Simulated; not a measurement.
# Electron–phonon scattering in Zn-Ir-Ir-Zn stack of (111) layers

The plan: relax Zn-Ir-Ir-Zn stack of (111) layers, check its phonons, and, if the lattice is stable, compute its Eliashberg function and ρ(T).

Method: DFT PBEsol, scalar-relativistic, plane waves, PAW; PAW set soft_1, in the first sound run; inputs show where later runs differ.

**1. The structure**

The cell holds 4 atoms: 2 Zn and 2 Ir. Its edges and angles: a = 2.715 Å, b = 2.715 Å, c = 17.651 Å, α = 90.0°, β = 90.0°, γ = 120.0°. Vacuum lies along c.

**2. Relaxation**

The structure is brought to rest under this functional.

input.yaml

```yaml
crystal:
  lattice:
    - [2.71529, 0.0, 0.0]
    - [-1.35765, 2.35151, 0.0]
    - [0.0, 0.0, 17.65108]
  atoms:
    - { symbol: Zn, position: [0.0, 0.0, 0.31159575] }
    - { symbol: Ir, position: [0.33333333, 0.66666667, 0.43719858] }
    - { symbol: Ir, position: [0.66666667, 0.33333333, 0.56280142] }
    - { symbol: Zn, position: [0.0, 0.0, 0.68840425] }
  periodic: [true, true, false]
kpoints:
  mp_grid: { grid: [12, 12, 1] }
hamiltonian:
  xc: pbesol
  pseudopotentials: { kind: paw, paw: { folder: soft_1 }, xc_functional: pbe }
scf:
  occupations: { method: gaussian, width: 0.1 }
output:
  forces: true
  stress: true
  eigenvalues: true
relax:
  adjacent_minimum: "off"
  f_tol: 0.005
  max_steps: 80
  cell: { stress_2d_tol: 0.02 }
```

On the command line:

```sh
$ dft run input.yaml --threads 4 --pin off --max-ram 12288MiB --backend cpu --events-out ev --progress --plain --runs-dir out
```

Numbers of over 12 decimals in the logs are rounded to 6 here.

Log:

```text
Warning: crystal.periodic: the lattice vector that does not repeat stood 0.000° off the slab's normal, 17.651 Å along it as the deck builds it. The run solves the slab on a vector along the normal, 37.102 Å long, with every atom where it was (on the deck's vector they left 11.00 Å outside them, and the widest stretch free of ions among them is 2.22 Å). A fractional position that the run reports is one of the run's ce [...]
crystal.periodic: the lattice vector that does not repeat stood 0.000° off the slab's normal, 17.651 Å along it as the deck builds it. The run solves the slab on a vector along the normal, 37.102 Å long, with every atom where it was (on the deck's vector they left 11.00 Å outside them, and the widest stretch free of ions among them is 2.22 Å). A fractional position that the run reports is one of the run's cell, which [...]
Engine: dft, aarch64-unknown-linux-gnu
Pseudopotentials: kind: paw
Pseudopotential: Zn, paw, valence charge 12, recommended cutoff 420 eV (normal), soft_1/Zn.paw
Pseudopotential: Ir, paw, valence charge 17, recommended cutoff 420 eV (normal), soft_1/Ir.paw
Functional definition: PBEsol
  exchange = pbesol_x
  correlation = pbesol_c
Crystal: 4 atoms, lattice volume = 236.898 Å³
Basis set: ecut = 420 eV, 4665 PW (Γ), exchange–correlation on 40×40×500 points (8 copies of the dense FFT grid, shifted against one another)
Bands: 35, of which v1, the nominal top of the filled ones, is band 29 counted from 1 (28 counted from 0)
Symmetry: 12 space group operations
Space group: P-3m1 (ITA 164), of the structure as read, at distance tolerance 6.2e-5 Å
k-points: 19 of 144
Non-local potential: Zn, projectors of the file, l = 0: 2, l = 1: 2, l = 2: 3, l = 3: 1
Non-local potential: Ir, projectors of the file, l = 0: 3, l = 1: 2, l = 2: 2, l = 3: 1
PAW form: soft (Blöchl's): semilocal exchange-correlation on the pseudo side does not see the compensation charge
PAW frozen core: Zn, regenerated for the run's functional, and the local potential with it (the file was generated under x = pbe(κ = 0.804, μ = 0.219515), c = pbe(β = 0.066725))
PAW frozen core: Ir, regenerated for the run's functional, and the local potential with it (the file was generated under x = pbe(κ = 0.804, μ = 0.219515), c = pbe(β = 0.066725))
PAW one-centre angular grid: Zn, 590 points (default); XC on 64 Gauss nodes
PAW one-centre angular grid: Ir, 590 points (default); XC on 64 Gauss nodes
Initial density: superposition of atomic densities (neutral atoms: chi_scale 0, normalization atom)
Initial wavefunctions: pseudopotential atomic-orbital guess
Functional: x = pbesol(κ = 0.804, μ = 0.123457), c = pbesol(β = 0.046)
SCF iter   1: F=—  HF=-30163.882330 eV  |F-HF|=—  |Δ(HF+E_count)|=         —  Δρ=3.63e-2  dr2=2.36e1  ethr=3.10e-3  ⟨swp⟩=22.6  Hψ=6862  notcnv=0
preconditioner: auto → LDOS  [metal: Δε(μ)=0.013 eV  Ē_g=8.064 eV  σ=0.100 eV  W_gap=0.07  n_scr=24 (ndim 8)  ℏωp=15.6 eV  f_vac=0.718  D(μ)=3.19/eV (n_scr^D=18)  β→1.0]
SCF iter   2: F=—  HF=-30163.622886 eV  |F-HF|=—  |Δ(HF+E_count)|=   2.59e-1  Δρ=3.13e-2  dr2=1.79e1  ethr=3.10e-3  ⟨swp⟩=5.7  Hψ=2107  notcnv=0  defer=16
SCF iter   3: F=—  HF=-30162.088217 eV  |F-HF|=—  |Δ(HF+E_count)|=    1.53e0  Δρ=4.63e-3  dr2=1.65e-1  ethr=3.10e-3  ⟨swp⟩=3.9  Hψ=1740  notcnv=0  defer=17
SCF iter   4: F=—  HF=-30162.088457 eV  |F-HF|=—  |Δ(HF+E_count)|=   2.40e-4  Δρ=2.83e-3  dr2=1.84e-2  ethr=2.84e-4  ⟨swp⟩=3.3  Hψ=1614  notcnv=0  defer=16
SCF iter   5: F=—  HF=-30162.088334 eV  |F-HF|=—  |Δ(HF+E_count)|=   1.22e-4  Δρ=1.87e-3  dr2=5.90e-3  ethr=3.17e-5  ⟨swp⟩=3.4  Hψ=1583  notcnv=0  defer=16
SCF iter   6: F=—  HF=-30162.086209 eV  |F-HF|=—  |Δ(HF+E_count)|=   2.13e-3  Δρ=1.95e-4  dr2=9.39e-5  ethr=1.02e-5  ⟨swp⟩=3.2  Hψ=1427  notcnv=0  defer=16
SCF iter   7: F=—  HF=-30162.086188 eV  |F-HF|=—  |Δ(HF+E_count)|=   2.16e-5  Δρ=7.28e-5  dr2=3.48e-5  ethr=1.62e-7  ⟨swp⟩=3.8  Hψ=1933  notcnv=0  defer=16
SCF iter   8: F=—  HF=-30162.086184 eV  |F-HF|=—  |Δ(HF+E_count)|=   3.64e-6  Δρ=3.64e-5  dr2=1.99e-6  ethr=6.00e-8  ⟨swp⟩=3.1  Hψ=1379  notcnv=0  defer=16
SCF iter   9: F=—  HF=-30162.086186 eV  |F-HF|=—  |Δ(HF+E_count)|=   2.35e-6  Δρ=9.00e-6  dr2=2.15e-7  ethr=3.43e-9  ⟨swp⟩=3.5  Hψ=1554  notcnv=0  defer=16
SCF iter  10: F=-30162.086187 eV  HF=-30162.086187 eV  |F-HF|=5.92e-8  |Δ(HF+E_count)|=   4.52e-7  Δρ=3.00e-6  dr2=2.93e-8  ethr=1.72e-10  ⟨swp⟩=20.7  Hψ=5182  notcnv=0
SCF 1 converged in 10 iterations: F = -30162.086187 eV  dr2 = 2.93e-8
  greatest PAW one-centre occupation: 1.000 electrons in one spin orbital (limit 2), on the Ir atom at site 2 (counted from 0), in its partial waves of l = 0
relax step   1: F+E_penalty+E_count = -30162.08618689 eV  Δ(F+E_penalty+E_count) = +0.000e0 eV  max|allowed force component| = 3.479e-1 eV/Å  Δτ_max = 0.0000 Å  P = -8.173 N/m  Ω = 236.898 Å³  fix = [c, alpha, beta]  reactions: c -0.000 N/m  (10 SCF iters, dr2 threshold 1.00e-7 eV, accepted)
Crystal: 4 atoms, lattice volume = 226.980 Å³
Basis set: ecut = 420 eV, 4521 PW (Γ), exchange–correlation on 40×40×500 points (8 copies of the dense FFT grid, shifted against one another)
Initial density: handed on by an earlier stage of this run
Initial wavefunctions: those handed on with the density
iter 1 solved again at ethr=4.83e-5 eV; its pass at ethr=3.10e-3 eV (dr2=2.80e-2 eV) is discarded
SCF iter   1: F=—  HF=-30162.105641 eV  |F-HF|=—  |Δ(HF+E_count)|=         —  Δρ=3.71e-3  dr2=2.56e-2  ethr=4.83e-5  ⟨swp⟩=4.1  Hψ=6492  notcnv=0
preconditioner: auto → LDOS  [insulator: Δε(μ)=0.109 eV  Ē_g=8.828 eV  σ=0.100 eV  W_gap=0.50  n_scr=24 (ndim 8)  ℏωp=16.0 eV  f_vac=0.720  D(μ)=2.91/eV (n_scr^D=16)  ε∞_Penn≈4.3  β→1.0]
SCF iter   2: F=—  HF=-30162.115021 eV  |F-HF|=—  |Δ(HF+E_count)|=   9.38e-3  Δρ=5.19e-3  dr2=4.07e-2  ethr=4.42e-5  ⟨swp⟩=3.1  Hψ=1613  notcnv=0
SCF iter   3: F=—  HF=-30162.102363 eV  |F-HF|=—  |Δ(HF+E_count)|=   1.27e-2  Δρ=1.14e-3  dr2=2.13e-3  ethr=4.42e-5  ⟨swp⟩=3.0  Hψ=1552  notcnv=0  defer=11
SCF iter   4: F=—  HF=-30162.101823 eV  |F-HF|=—  |Δ(HF+E_count)|=   5.40e-4  Δρ=2.66e-4  dr2=1.10e-4  ethr=3.68e-6  ⟨swp⟩=3.5  Hψ=1620  notcnv=0  defer=11
SCF iter   5: F=—  HF=-30162.101771 eV  |F-HF|=—  |Δ(HF+E_count)|=   5.16e-5  Δρ=5.49e-5  dr2=2.14e-5  ethr=1.90e-7  ⟨swp⟩=3.4  Hψ=1655  notcnv=0  defer=11
SCF iter   6: F=—  HF=-30162.101770 eV  |F-HF|=—  |Δ(HF+E_count)|=   6.76e-7  Δρ=2.41e-5  dr2=1.19e-6  ethr=3.69e-8  ⟨swp⟩=3.2  Hψ=1393  notcnv=0  defer=11
[...]
SCF iter   1: F=—  HF=-30162.149410 eV  |F-HF|=—  |Δ(HF+E_count)|=         —  Δρ=2.17e-3  dr2=8.43e-3  ethr=1.21e-5  ⟨swp⟩=4.5  Hψ=6480  notcnv=0
preconditioner: auto → LDOS  [metal: Δε(μ)=0.059 eV  Ē_g=8.738 eV  σ=0.100 eV  W_gap=0.31  n_scr=24 (ndim 8)  ℏωp=15.8 eV  f_vac=0.719  D(μ)=2.95/eV (n_scr^D=16)  β→1.0]
SCF iter   2: F=—  HF=-30162.151901 eV  |F-HF|=—  |Δ(HF+E_count)|=   2.49e-3  Δρ=2.40e-3  dr2=1.55e-2  ethr=1.21e-5  ⟨swp⟩=3.9  Hψ=1857  notcnv=0
SCF iter   3: F=—  HF=-30162.147974 eV  |F-HF|=—  |Δ(HF+E_count)|=   3.93e-3  Δρ=3.00e-4  dr2=2.66e-4  ethr=1.21e-5  ⟨swp⟩=3.1  Hψ=1476  notcnv=0
SCF iter   4: F=—  HF=-30162.147922 eV  |F-HF|=—  |Δ(HF+E_count)|=   5.16e-5  Δρ=1.94e-4  dr2=6.69e-5  ethr=4.58e-7  ⟨swp⟩=3.4  Hψ=1758  notcnv=0  defer=2
SCF iter   5: F=—  HF=-30162.147908 eV  |F-HF|=—  |Δ(HF+E_count)|=   1.41e-5  Δρ=3.74e-5  dr2=2.47e-6  ethr=1.15e-7  ⟨swp⟩=3.1  Hψ=1407  notcnv=0  defer=2
SCF iter   6: F=—  HF=-30162.147910 eV  |F-HF|=—  |Δ(HF+E_count)|=   1.60e-6  Δρ=1.33e-5  dr2=4.36e-7  ethr=6.90e-10  ⟨swp⟩=17.5  Hψ=5412  notcnv=0
SCF iter   7: F=-30162.147910 eV  HF=-30162.147910 eV  |F-HF|=9.50e-8  |Δ(HF+E_count)|=   1.93e-7  Δρ=4.21e-6  dr2=5.05e-8  ethr=6.90e-10  ⟨swp⟩=8.4  Hψ=3148  notcnv=0
SCF 3 converged in 7 iterations: F = -30162.147910 eV  dr2 = 5.05e-8
relax step   3: F+E_penalty+E_count = -30162.14791012 eV  Δ(F+E_penalty+E_count) = -4.614e-2 eV  max|allowed force component| = 5.436e-2 eV/Å  Δτ_max = 0.0508 Å  P = -0.628 N/m  Ω = 230.986 Å³  energy of the carried Pulay correction = +8.920e-4 eV  fix = [c, alpha, beta]  reactions: c -0.000 N/m  (7 SCF iters, dr2 threshold 4.00e-7 eV, accepted)
[...]
relax step   4: F+E_penalty+E_count = -30162.14842598 eV  Δ(F+E_penalty+E_count) = -5.159e-4 eV  max|allowed force component| = 2.117e-2 eV/Å  Δτ_max = 0.0020 Å  P = -0.069 N/m  Ω = 230.549 Å³  energy of the carried Pulay correction = +9.595e-4 eV  fix = [c, alpha, beta]  reactions: c -0.000 N/m  (5 SCF iters, dr2 threshold 3.55e-7 eV, accepted)
[...]
relax step   5: F+E_penalty+E_count = -30162.14846191 eV  Δ(F+E_penalty+E_count) = -3.593e-5 eV  max|allowed force component| = 1.339e-3 eV/Å  Δτ_max = 0.0009 Å  P = +0.008 N/m  Ω = 230.487 Å³  energy of the carried Pulay correction = +9.691e-4 eV  fix = [c, alpha, beta]  reactions: c +0.000 N/m  (5 SCF iters, dr2 threshold 2.80e-8 eV, accepted)
Basis set: ecut = 420 eV, 4581 PW (Γ), exchange–correlation on 36×36×500 points (8 copies of the dense FFT grid, shifted against one another)
Initial wavefunctions: pseudopotential atomic-orbital guess (no wavefunctions were taken with the density)
iter 1 solved again at ethr=1.34e-7 eV; its pass at ethr=3.10e-3 eV (dr2=7.78e-5 eV) is discarded
SCF iter   1: F=—  HF=-30162.147458 eV  |F-HF|=—  |Δ(HF+E_count)|=         —  Δρ=4.72e-5  dr2=1.45e-6  ethr=1.34e-7  ⟨swp⟩=7.7  Hψ=10446  notcnv=0
SCF iter   2: F=—  HF=-30162.147396 eV  |F-HF|=—  |Δ(HF+E_count)|=   6.23e-5  Δρ=7.44e-5  dr2=9.78e-6  ethr=2.50e-9  ⟨swp⟩=4.1  Hψ=2025  notcnv=0
SCF iter   3: F=—  HF=-30162.147395 eV  |F-HF|=—  |Δ(HF+E_count)|=   4.74e-7  Δρ=7.74e-5  dr2=6.97e-6  ethr=2.50e-9  ⟨swp⟩=4.1  Hψ=1667  notcnv=0
SCF iter   4: F=—  HF=-30162.147393 eV  |F-HF|=—  |Δ(HF+E_count)|=   2.43e-6  Δρ=2.28e-5  dr2=5.97e-7  ethr=2.50e-9  ⟨swp⟩=2.9  Hψ=1275  notcnv=0
SCF iter   5: F=—  HF=-30162.147393 eV  |F-HF|=—  |Δ(HF+E_count)|=   5.34e-8  Δρ=6.41e-6  dr2=5.18e-8  ethr=1.03e-9  ⟨swp⟩=3.1  Hψ=1225  notcnv=0
SCF iter   6: F=—  HF=-30162.147393 eV  |F-HF|=—  |Δ(HF+E_count)|=   6.33e-9  Δρ=8.40e-7  dr2=1.22e-9  ethr=8.93e-11  ⟨swp⟩=3.0  Hψ=1369  notcnv=0
SCF iter   7: F=—  HF=-30162.147393 eV  |F-HF|=—  |Δ(HF+E_count)|=   5.72e-9  Δρ=2.64e-7  dr2=1.82e-10  ethr=2.11e-12  ⟨swp⟩=3.6  Hψ=1775  notcnv=0
SCF iter   8: F=—  HF=-30162.147393 eV  |F-HF|=—  |Δ(HF+E_count)|=   1.00e-9  Δρ=5.11e-8  dr2=4.72e-12  ethr=1.00e-12  ⟨swp⟩=3.2  Hψ=1271  notcnv=0
SCF iter   9: F=-30162.147393 eV  HF=-30162.147393 eV  |F-HF|=3.27e-11  |Δ(HF+E_count)|=  1.89e-10  Δρ=1.11e-8  dr2=4.92e-13  ethr=1.00e-12  ⟨swp⟩=17.6  Hψ=5935  notcnv=0
SCF 6 converged in 9 iterations: F = -30162.147393 eV  dr2 = 4.92e-13
relax step   6: F+E_penalty+E_count = -30162.14739256 eV  Δ(F+E_penalty+E_count) = +1.069e-3 eV  max|allowed force component| = 1.317e-3 eV/Å  Δτ_max = 0.0000 Å  P = +0.015 N/m  Ω = 230.487 Å³  fix = [c, alpha, beta]  reactions: c +0.000 N/m  stress off target by 1.53e-2 N/m on what of the cell is left free  SCF on the basis re-selected at this cell (its energy is not comparable with the rows above)  (9 SCF iters)
basis re-selected at this cell: Δ(F+E_penalty+E_count) = +1.069e-3 eV, ΔP = +0.008 N/m vs the last step (what re-selecting the basis moved, of the pressure what is left beyond the Pulay correction that the steps carried, after the strain that the cell walked since its last selection, with what the two solves' SCF thresholds leave and, on support functions, any second-order correction that the steps lacked; it is no measure of the basis error at this ecutwfc). The dense FFT grid was sized anew with the basis: this SCF ran on 18×18×250 points, the steps before it on 20×20×250, so part of this shift can come from that change (see relax.cell in the input reference). [rest of the remark cut]
SCF converged after 9 iterations
Free energy (F): -30162.147393 eV
Harris-Foulkes:  -30162.147393 eV  (|F-HF|=3.27e-11)
Internal energy: -30162.132571 eV  (E = F + TS)
E sigma→0 (E₀):  -30162.139982 eV
Entropy (-TS):   -0.014821 eV (-3.705 meV/atom)
Fermi energy:    -4.659102 eV
--- Per-component energies (eV) ---
  E_band       = -1465.983438
  E_kinetic    = 1377.669908
  E_local      = -329710.793750  (includes V_loc(G=0)·N_el)
  E_nonlocal   = 2023.522672
  E_hartree    = 163430.028662
  E_xc         = -614.337459
  E_vxc        = -616.433197  (∫ρ·V_xc dr)
  E_paw        = -21976.942019  (= ΣΔE_a)
  E_vpaw       = -1400.006783  (= ΣTr[D̂ρ^β])
  E_aug_tail   = 0.000173  (compensation charges beyond the density's cutoff)
  E_ewald      = 155306.593834
  E_core_change = 2.125408  (= ΣΔE_core)
  E_smearing   = -0.014821  (= −TS)
  E_closure    = 0.000000  (closes the sum)
  Σ components = -30162.147393   (vs F -30162.147393, Δ=0.00e0)
--- Forces (eV/Å), atoms counted from 1 ---
  atom   1  Zn     0.00000000     0.00000000     0.00131692
  atom   2  Ir    -0.00000000    -0.00000000    -0.00042018
  atom   3  Ir     0.00000000     0.00000000     0.00042018
  atom   4  Zn    -0.00000000    -0.00000000    -0.00131692
  max |Σ_I F_I| component: 1.85e-17 eV/Å
--- 2D stress c σ (N/m, compression-positive) ---
        0.015287       0.000000       0.000000
       -0.000000       0.015287       0.000000
        0.000000       0.000000       0.000000
  P = ½ c Tr σ = 0.0153 N/m
--- Band table (eV; the first three rows and the last of 19) ---
  k-point 0: bands = [... 25 lower, -7.9613, -7.9613, -6.8718, -5.7160, -5.5888, -5.5888, -4.3737, -4.3737, ... 2 higher]
  k-point 1: bands = [... 25 lower, -7.9542, -7.7541, -6.8291, -6.1479, -5.6951, -5.5054, -4.3621, -3.6768, ... 2 higher]
  k-point 2: bands = [... 25 lower, -7.3308, -7.1822, -7.0505, -6.2856, -5.8710, -5.0664, -4.3635, -2.5501, ... 2 higher]
  k-point 18: bands = [... 25 lower, -6.2542, -5.5612, -5.5612, -2.0521, -2.0521, -1.8274, -1.8274, -1.5734, ... 2 higher]
--- Relaxed structure (5 steps of the walk, 5 accepted, 1 SCFs on fresh bases) ---
  F+E_penalty+E_count = -30162.14739256 eV   max|allowed force component| = 1.317e-3 eV/Å   (the final SCF, on the basis selected at the relaxed cell)
  cell:  # Å, volume = 230.4871 Å³
    - [2.678295, 2.84742027783605e-6, 0]
    - [-1.339150, 2.319470, 0]
    - [0, 0, 37.10215395636]
  atoms:
    - { symbol: Zn, position: [1.1818697514183536e-18, 0, 0.149408] }
    - { symbol: Ir, position: [0.333333, 0.666667, 0.208085] }
    - { symbol: Ir, position: [0.666667, 0.333333, 0.267658] }
    - { symbol: Zn, position: [-1.1818697514183544e-18, 0, 0.326335] }
```

Run time: 25 s. Hardware: 4 threads of Arm Neoverse V1, shared host; peak memory 0.65 GiB; 95 s of CPU time.

Relaxation path:

```
step  energy less that of the first step (eV)  largest force component (eV/Å)  volume (Å³)
   1                                   0.0000                          0.3479       236.90
   2                                  -0.0156                          0.6002       226.98
   3                                  -0.0617                          0.0544       230.99
   4                                  -0.0622                          0.0212       230.55
   5                                  -0.0623                          0.0013       230.49
  6*                                  -0.0612                          0.0013       230.49
```

Relaxation steps marked * repeat the geometry before them on a plane-wave basis chosen anew for their cell, so energy and pressure can jump there.

Forces are held to the 12 operations that the run works with; a distortion that breaks them can't arise in this run.

```
cell as run  before  after  change
      a (Å)   2.715  2.678  -1.4 %
      b (Å)   2.715  2.678  -1.4 %
```

The atoms that moved most (Å, along periodic axes as changes of fractional coordinates times the final cell, across vacuum about the mean position):

```
atom     dx     dy      dz  length
 Zn4  0.000  0.000  -0.043   0.043
 Zn1  0.000  0.000   0.043   0.043
```

Final coordinates:

```xyz
4
Lattice="2.6783 0.0000 0.0000 -1.3391 2.3195 0.0000 0.0000 0.0000 37.1022" Properties=species:S:1:pos:R:3
Zn    0.0000    0.0000    5.5434
Ir    0.0000    1.5463    7.7204
Ir    1.3391    0.7732    9.9307
Zn    0.0000    0.0000   12.1077
```

Numbers from this step:

```
metallic on mesh  : yes
gap on the k-mesh : 0 eV
```

The relaxation ends with a largest force component of 0.0013 eV/Å.

**3. Relaxing tightly for phonons**

Residual forces and stress shift phonon frequencies, so the cell is relaxed again, with tight thresholds and the mesh and smearing of this input.

input.yaml, the sections that differ from step 2:

```yaml
crystal:
  lattice:
    - [2.6782949705, 2.8474e-06, 0.0]
    - [-1.3391499512, 2.3194700596, 0.0]
    - [0.0, 0.0, 37.1021539564]
  atoms:
    - { symbol: Zn, position: [0.0, 0.0, 0.1494080176] }
    - { symbol: Ir, position: [0.3333333333, 0.6666666667, 0.2080848903] }
    - { symbol: Ir, position: [0.6666666667, 0.3333333333, 0.2676578394] }
    - { symbol: Zn, position: [0.0, 0.0, 0.326334712] }
  periodic: [true, true, false]
scf:
  occupations: { method: methfessel_paxton, width: 0.2 }
relax:
  adjacent_minimum: "off"
  f_tol: 0.001
  max_steps: 60
  cell: { stress_2d_tol: 0.002 }
# kpoints, hamiltonian, output: as in step 2
```

Log:

```text
[the first part of the log is left out]
  E_aug_tail   = 0.000173  (compensation charges beyond the density's cutoff)
  E_ewald      = 155320.439409
  E_core_change = 2.125408  (= ΣΔE_core)
  E_smearing   = -0.002150  (= −TS)
  E_closure    = -0.000000  (closes the sum)
  Σ components = -30162.140469   (vs F -30162.140469, Δ=0.00e0)
--- Forces (eV/Å), atoms counted from 1 ---
  atom   1  Zn     0.00000000     0.00000000    -0.00002682
  atom   2  Ir    -0.00000000     0.00000000    -0.00000695
[...]
0.000000      -0.000000      -0.000000
  P = ½ c Tr σ = -0.0006 N/m
--- Band table (eV; the first three rows and the last of 19) ---
[...]
--- Relaxed structure (5 steps of the walk, 4 accepted, 1 SCFs on fresh bases) ---
[...]
cell:  # Å, volume = 230.4743 Å³
    - [2.678221, 2.847338162813586e-6, 0]
    - [-1.339113, 2.319406, 0]
    - [0, 0, 37.1021539564]
  atoms:
    - { symbol: Zn, position: [0, 0, 0.149409] }
    - { symbol: Ir, position: [0.333333, 0.666667, 0.208099] }
    - { symbol: Ir, position: [0.666667, 0.333333, 0.267644] }
    - { symbol: Zn, position: [0, 0, 0.326334] }
```

The job ended after 26 s (4 threads; peak memory 0.65 GiB; 1.7 min of CPU time).

Little changed from the start: no atom moved by 0.005 Å and no cell edge by 0.1 %.

(Part 1 of 4 ends here.)

[Logs are printed without paths, hosts, clocks, repeated set-up lines and the standing remarks that a program may print on its own settings, such as how far it seeks lower states.]

[Hosts, paths, dates, database ids (printed as entryN), source tags and the programs' standing remarks are cut or masked in the printed files.]
